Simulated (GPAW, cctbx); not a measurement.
## Bonding in CdPb2 as X-rays see it

Question: by how much does bonding change the X-ray structure factors of CdPb2, how firmly does DFT give the change, and what does a routine refinement make of it?

The start was made by putting kin elements into a known structure type; the compound need not exist, or be stable, in this form. All numbers below are calculated.

**1. Relax the structure**

The density hangs on the geometry, so cell and atoms are relaxed first, with the symmetry held. The cutoff is set higher than for the density because stress converges slowly with plane waves.

Settings: GPAW 26.7.0, PBE, 570 eV, 5×5×5 k-points, Fermi–Dirac width 0.1 eV, BFGS to 0.03 eV/Å.

```text
cell
1.0
    -2.123000000    3.677143864    0.000000000
    -4.246000000    0.000000000    0.000000000
    -2.123000000    1.225714621    5.731666667
Pb Cd
2 1
Direct
0.796600000 0.796600000 0.610200000
0.203400000 0.203400000 0.389800000
0.000000000 0.000000000 0.000000000
```

```console
$ OMP_NUM_THREADS=1 mpirun -n 4 gpaw python run.py > gpaw.log
```

```text
BFGS:    0       -6.976703        2.796281
BFGS:    1       -7.314646        2.281315
BFGS:    2       -7.943029        0.848697
BFGS:    3       -8.008946        0.474345
...
BFGS:   13       -8.125685        0.046060
BFGS:   14       -8.128056        0.035553
BFGS:   15       -8.128443        0.016403
cell  4.2880 4.2880 6.4590  70.61 70.61 60.00
volume 94.995 A^3, largest force 0.001 eV/A, largest stress 0.08 GPa
```

After 15 steps the volume has changed by +6.2 % and the energy by -1.152 eV; the largest stress left is 0.08 GPa. It took 2.8 min on 4 cores of Arm Neoverse V2 (shared host), peak memory 1.3 GiB.

Relaxed structure: R-3m (no. 166), a = 4.2880 Å, b = 4.2880 Å, c = 17.8972 Å, α = 90.00°, β = 90.00°, γ = 120.00°.

| atom | mult. | x | y | z |
| --- | --- | --- | --- | --- |
| Pb1 | 6 | 0 | 0 | 0.2258 |
| Cd1 | 3 | 0 | 0 | 0 |

**2. Density and charge transfer**

X-rays see the whole electron density, so the PAW density is rebuilt with its core regions. Subtracting spherical free atoms from the same code cancels the cores and leaves the deformation density Δρ, the part due to bonding.

Settings: PBE, 450 eV, 6×6×6 k-points, Fermi–Dirac width 0.1 eV; primitive cell of 3 atoms.

```console
$ OMP_NUM_THREADS=1 mpirun -n 4 gpaw python run.py > gpaw.log
```

```text
|iter:   1|       0s |   -8.164218 | -0.22 |       |
|iter:   2|       1s |   -8.135187 | -2.08 | -1.62 |
|iter:   3|       2s |   -8.021649 | -2.09 | -1.66 |
...
|iter:   7|       5s |   -8.021140c| -5.45 | -3.61 |
|iter:   8|       6s |   -8.021146c| -6.58 | -4.10c|
|iter:   9|       7s |   -8.021145c| -7.52c| -4.71c|
```

```text
gpts.py:43: UserWarning: Initial realspace grid (21,21,32) inconsistent with symmetries.
gpts.py:43: UserWarning: Initial realspace grid (21,21,32) inconsistent with symmetries.
gpts.py:43: UserWarning: Initial realspace grid (21,21,32) inconsistent with symmetries.
gpts.py:43: UserWarning: Initial realspace grid (21,21,32) inconsistent with symmetries.
gpts.py:70: UserWarning: Using symmetrized grid: (32,32,32).
gpts.py:70: UserWarning: Using symmetrized grid: (32,32,32).
gpts.py:70: UserWarning: Using symmetrized grid: (32,32,32).
gpts.py:70: UserWarning: Using symmetrized grid: (32,32,32).
grid (64, 64, 64)  electrons 212.000  moved by bonding 0.361 e
deformation density beyond 0.5 A of the nuclei: max 0.025, min -0.050 e/A^3
atom        x       y       z   Voronoi charge  moment
Pb1    0.7742  0.7742  0.6774     -0.040       0.00
Pb2    0.2258  0.2258  0.3226     -0.040       0.00
Cd3    0.0000  0.0000  0.0000      0.079       0.00
mean inner potential of superposed free atoms 17.750 V
total magnetic moment 0.000 muB
```

Deformation density in a plane through the shortest contact of the Pb atom at the origin, in 0.01 e/Å³ (clipped at ±99); x from -1.6 to 4.7 Å, y from 2.4 down to -2.4 Å:

```text
  1   1  -1  -4  -4  -4  -3   0   1   1  -1  -1  -1  -2  -1   0
  0   1   0   0   0   0   0   0   1   1   1   1   1   0   0   0
  0   1   1   2   2   2   1   1   1   1   1   2   2   1   1   0
  0   0   0   1   2   1   1   1   0   0   0   0   1   1   1   1
  0   0  -1  -2  -1  -1   0   1   1  -1  -4  -4  -5  -1   0   1
  0   0  -2   0   .   0  -1   2   1  -2  -2   .   1  -5   0   2
  0   0  -1   .   .   0  -1   2   1  -3   0   .   .  -4   0   2
  1   0  -2   0   .   0  -1   2   1  -2  -2   .   1  -4   0   2
  1   1   0  -2  -1  -2   0   1   1   0  -4  -4  -4  -2   0   1
  1   2   1   0   0   0   0   0   1   1   1   1   0   0   0   1
  0   1   1   0   0   0   0   0   0   1   2   2   2   1   1   1
  0   0   0   0   0   0   0   0   0   0   1   1   1   1   1   0
  0   0   0   0   0   0   0   0   0  -2  -1   0  -1   0   1   1
```

Atoms in or within 0.15 Å of the plane: Pb (0.0, 0.0), Cd (3.1, 0.0) Å. Dots mark points within about 0.45 Å of a nucleus; large values next to them are atomic features.

Pb gains most (-0.04 e) and Cd loses most (+0.08 e), as electronegativity suggests. Along the shortest contact from the Pb atom at the map's origin, Pb–Cd at 3.14 Å, Δρ is +0.02 e/Å³ at the midpoint and highest, +0.02, 1.48 Å from Pb (points within 0.5 Å of a nucleus left out): little piles up between the atoms, as is usual in a metallic crystal, which this run finds. At the midpoints of other shortest contacts it is +0.03 (Pb–Pb, 3.26 Å) e/Å³. Point values carry grid noise of about 0.01 e/Å³. The run needed 9 iterations, 12 s.

**3. Structure factors**

The Fourier components of Δρ, added to those of the free atoms, give the static X-ray structure factors; the Mott–Bethe relation turns them into the Fourier components V of the potential that fast electrons feel.

```text
static structure factors of the conventional cell: F in electrons, V (Mott-Bethe) in volts
   h  k  l      d  |F| table  |F| free   |F| DFT   change   |V| free  |V| DFT  change %
   0  0  3  5.9657    71.349    71.021    71.317    0.297     1.025    0.855    -16.6
   1  0  1  3.6361   195.873   195.866   195.749   -0.118     4.824    4.849      0.5
   1  0 -2  3.4299   297.018   296.683   296.906    0.223     5.435    5.392     -0.8
   0  0  6  2.9829   142.314   142.207   142.313    0.106     2.105    2.090     -0.7
   1  0  4  2.8575   473.719   473.456   472.982   -0.475     9.750    9.813      0.6
   1  0 -5  2.5771   407.483   407.233   406.695   -0.538     8.110    8.168      0.7
   1  1  0  2.1440   512.031   511.742   511.465   -0.277     9.186    9.207      0.2
   1  0  7  2.1059   238.911   238.990   238.930   -0.059     3.378    3.382      0.1
   1  1  3  2.0177    65.315    65.449    65.457    0.007     0.482    0.482     -0.1
   0  0  9  1.9886   492.275   492.010   491.585   -0.425     8.523    8.550      0.3
   1  0 -8  1.9163   240.619   240.417   240.399   -0.018     4.375    4.376      0.0
   2  0 -1  1.8468   162.620   162.440   162.216   -0.224     3.078    3.090      0.4
   2  0  2  1.8180   260.197   260.300   260.185   -0.114     3.461    3.467      0.2
   1  1  6  1.7409   128.150   128.270   128.280    0.010     1.396    1.396     -0.0
```

The largest X-ray change is -0.54 e on 1 0 -5, 0.1 % of |F|. For electrons V goes as (Z − F)/g², so a change of F counts against Z − F, which is small at low angle and wherever the atoms' terms cancel: |V| of 003 moves by -16.6 % (1.02 to 0.85 V) against +0.4 % in |F|. The last three rows still change by up to 0.22 e; the table stops while the angles are still low. The tabulated Hartree–Fock atoms differ from the free DFT atoms by up to 0.33 e, so the choice of reference atom matters too.

**4. Convergence**

Cutoff and k-mesh: one is changed at a time, to find what the result needs.

```
         run  ΔF 1 0 -5 (e)  ΔF 104 (e)  ΔF 009 (e)  q(Pb) (e)  moved (e)   time
450 eV 6×6×6         -0.538      -0.475      -0.425     -0.040      0.361   12 s
250 eV 6×6×6         -0.565      -0.508      -0.424     -0.038      0.530  7.7 s
350 eV 6×6×6         -0.552      -0.490      -0.434     -0.039      0.391   11 s
750 eV 6×6×6         -0.539      -0.477      -0.427     -0.039      0.366   31 s
450 eV 2×2×2         -0.354      -0.644      -0.581     -0.034      0.416  5.9 s
450 eV 4×4×4         -0.538      -0.485      -0.450     -0.028      0.358  8.4 s
```

Within 0.01 e of the base on all three: 750 eV 6×6×6. The largest error, 0.184 e, comes with 450 eV 2×2×2. The moved charge is off by up to 47 % among these runs. Times are from shared hosts.

**5. Refining ordinary atoms against data with bonding**

Routine crystallography fits spherical atoms. To see the bias, intensities are simulated from tabulated atoms plus the DFT change ΔF, so that bonding alone can misfit (4406 reflections of the full sphere, merged to the counts below, to 0.45 Å, 1.5 % proportional noise plus counting noise, assumed isotropic U as listed, Δρ smeared by the mean U) and refined with cctbx over different ranges.

| range | data | R1 | GooF | U Pb1 (true 0.0033) | U Cd1 (true 0.004) | largest shift (Å) | Δρ max, min (e/Å³) |
| --- | --- | --- | --- | --- | --- | --- | --- |
| all data | 460 | 0.0031 | 0.93 | 0.0033 | 0.0040 | 0.0000 | 0.56, -0.46 |
| low resolution, d > 0.84 | 85 | 0.0024 | 0.78 | 0.0033 | 0.0041 | 0.0000 | 0.19, -0.20 |
| high order, d < 0.75 | 346 | 0.0033 | 0.93 | 0.0033 | 0.0040 | 0.0000 | 0.45, -0.41 |
| occupancies free, d > 0.7 | 138 | 0.0027 | 0.91 | 0.0033 | 0.0039 | 0.0000 | 0.35, -0.27 |

With all data GooF is 0.93, so at this noise the bonding hardly shows; the top residual peak lies 2.33 Å from Pb and 2.51 Å from Cd. No U is off by more than 3 s.u. at low resolution. With Pb1 held at 1 and the scale free, the other occupancies refine to Cd1 0.997(0.001), on sites that are all full: they absorb part of the misfit, and only ratios to the fixed site mean anything.

**6. Answer**

Bonding moves 0.36 e in the primitive cell of CdPb2 and changes the structure factors of the conventional cell in the table above by at most 0.54 e (1 0 -5, 0.1 %), and among reflections above 2 % of the strongest by up to 0.4 % (003). The shortest bond, Pb–Cd, has Δρ = +0.02 e/Å³ at its midpoint, with no localised bond charge. Within 0.01 e of the base on all three: 750 eV 6×6×6. The largest error, 0.184 e, comes with 450 eV 2×2×2. The moved charge is off by up to 47 % among these runs. With all data GooF is 0.93, so at this noise the bonding hardly shows. Limits: static density, frozen cores, no spin–orbit coupling.

[Outputs are excerpts: Python notices, other lines and further rows are left out; steps that failed or that the build refused (PBEsol, TPSS) are not shown.]

[Logs are printed without paths, hosts, clocks, repeated set-up lines and the standing remarks that a program may print on its own settings, such as how far it seeks lower states.]
